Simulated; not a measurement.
## Mg3TlN (built on the sites of a database entry of Ca3TlN): heat capacity C_V against temperature, fitted and tested on a withheld row

System: Mg3TlN (built on the sites of a database entry of Ca3TlN), 3 Mg, 1 Tl and 1 N in the cell, space group Pm-3m. Cell as run: a = 4.303, b = 4.303, c = 4.303 Å, angles 90.0, 90.0, 90.0°, 5 atoms. From the study “Lattice dynamics of Mg3TlN (built on the sites of a database entry of Ca3TlN)”.

Method: DFT LDA, scalar-relativistic, plane waves, PAW. Settings shared by all rows: cutoff 420 eV, 8×8×8 k-mesh, 2×2×2 q-mesh, Methfessel-Paxton occupations, smearing width 0.15 eV. The program's warnings: eigensolver not converged. The q mesh stands for a supercell only 8.6 Å across, so branches between the solved wavevectors are rough. Spin-orbit coupling is left out, which can matter for the heavy elements here. A phonon run warned that its eigensolver left some bands unconverged in a pass. The starting cell was built on a prototype and not taken from a measurement, so the phase need not exist. These are harmonic frequencies at zero temperature: anharmonic shifts, linewidths and thermal expansion are left out.

Harmonic thermodynamic functions per atom, from the density of states. Interpolated from a 2×2×2 q mesh, rough between the solved points.

The table, with one value held back:

```
temperature (K)  heat capacity C_V (J/mol-atom/K)
              0                              0.00
             50                              5.18
            100                             11.94
            200                             19.33
            300                             22.06
            400                             23.22
            500                             23.81
            600                             24.14
            700                             24.35
            800                             24.49
            900                             24.58
           1000                                 ?
```

Q: Choose a law, fit it, and give the withheld heat capacity C_V (temperature = 1000 K).

**Law.** At high temperature the harmonic heat capacity approaches 3R as C_V = 3R (1 − Θ²/20T² + b/T⁴), a parabola in 1/T², with Θ the second-moment Debye temperature. Only rows above 0.85 × 3R are used. In symbols, C_V = c0 + c1 w + c2 w², w = 10⁴/T², with heat capacity C_V in J/mol-atom/K.

**Fit.** Least squares on 7 rows gives c0 = 24.9419, c1 = -29.6616 and c2 = 33.5422.

```
temperature (K)         w  computed     fit  computed − fit
            300   0.11111     22.06  22.060           0.000
            400    0.0625     23.22  23.219           0.001
            500      0.04     23.81  23.809           0.001
            600  0.027778     24.14  24.144          -0.004
            700  0.020408     24.35  24.351          -0.001
            800  0.015625     24.49  24.487           0.003
            900  0.012346     24.58  24.581          -0.001
```

The intercept, 24.94, stands against 3R = 24.94 J/(mol K). From the linear term, Θ = √(−20 × 10⁴ c1 / c0) = 488 K.

**Prediction.** At temperature = 1000 K, w = 0.01, so the law predicts 24.649 J/mol-atom/K. The computed value is 24.65 J/mol-atom/K, within one unit of its last digit of the prediction. The row lies beyond the fitted rows, so this is an extrapolation. The miss is of the size of the rounding of the printed values.

Measured cost: 79 s on 8 threads of Arm Neoverse V2, shared host (DFPT phonons, LDA, Mg3TlN, 5 atoms, k-mesh 8×8×8, cutoff 420 eV, q-mesh 2×2×2).

[Logs are printed without paths, hosts, clocks, repeated set-up lines and the standing remarks that a program may print on its own settings, such as how far it seeks lower states.]

[Hosts, paths, dates, database ids (printed as entryN), source tags and the programs' standing remarks are cut or masked in the printed files.]
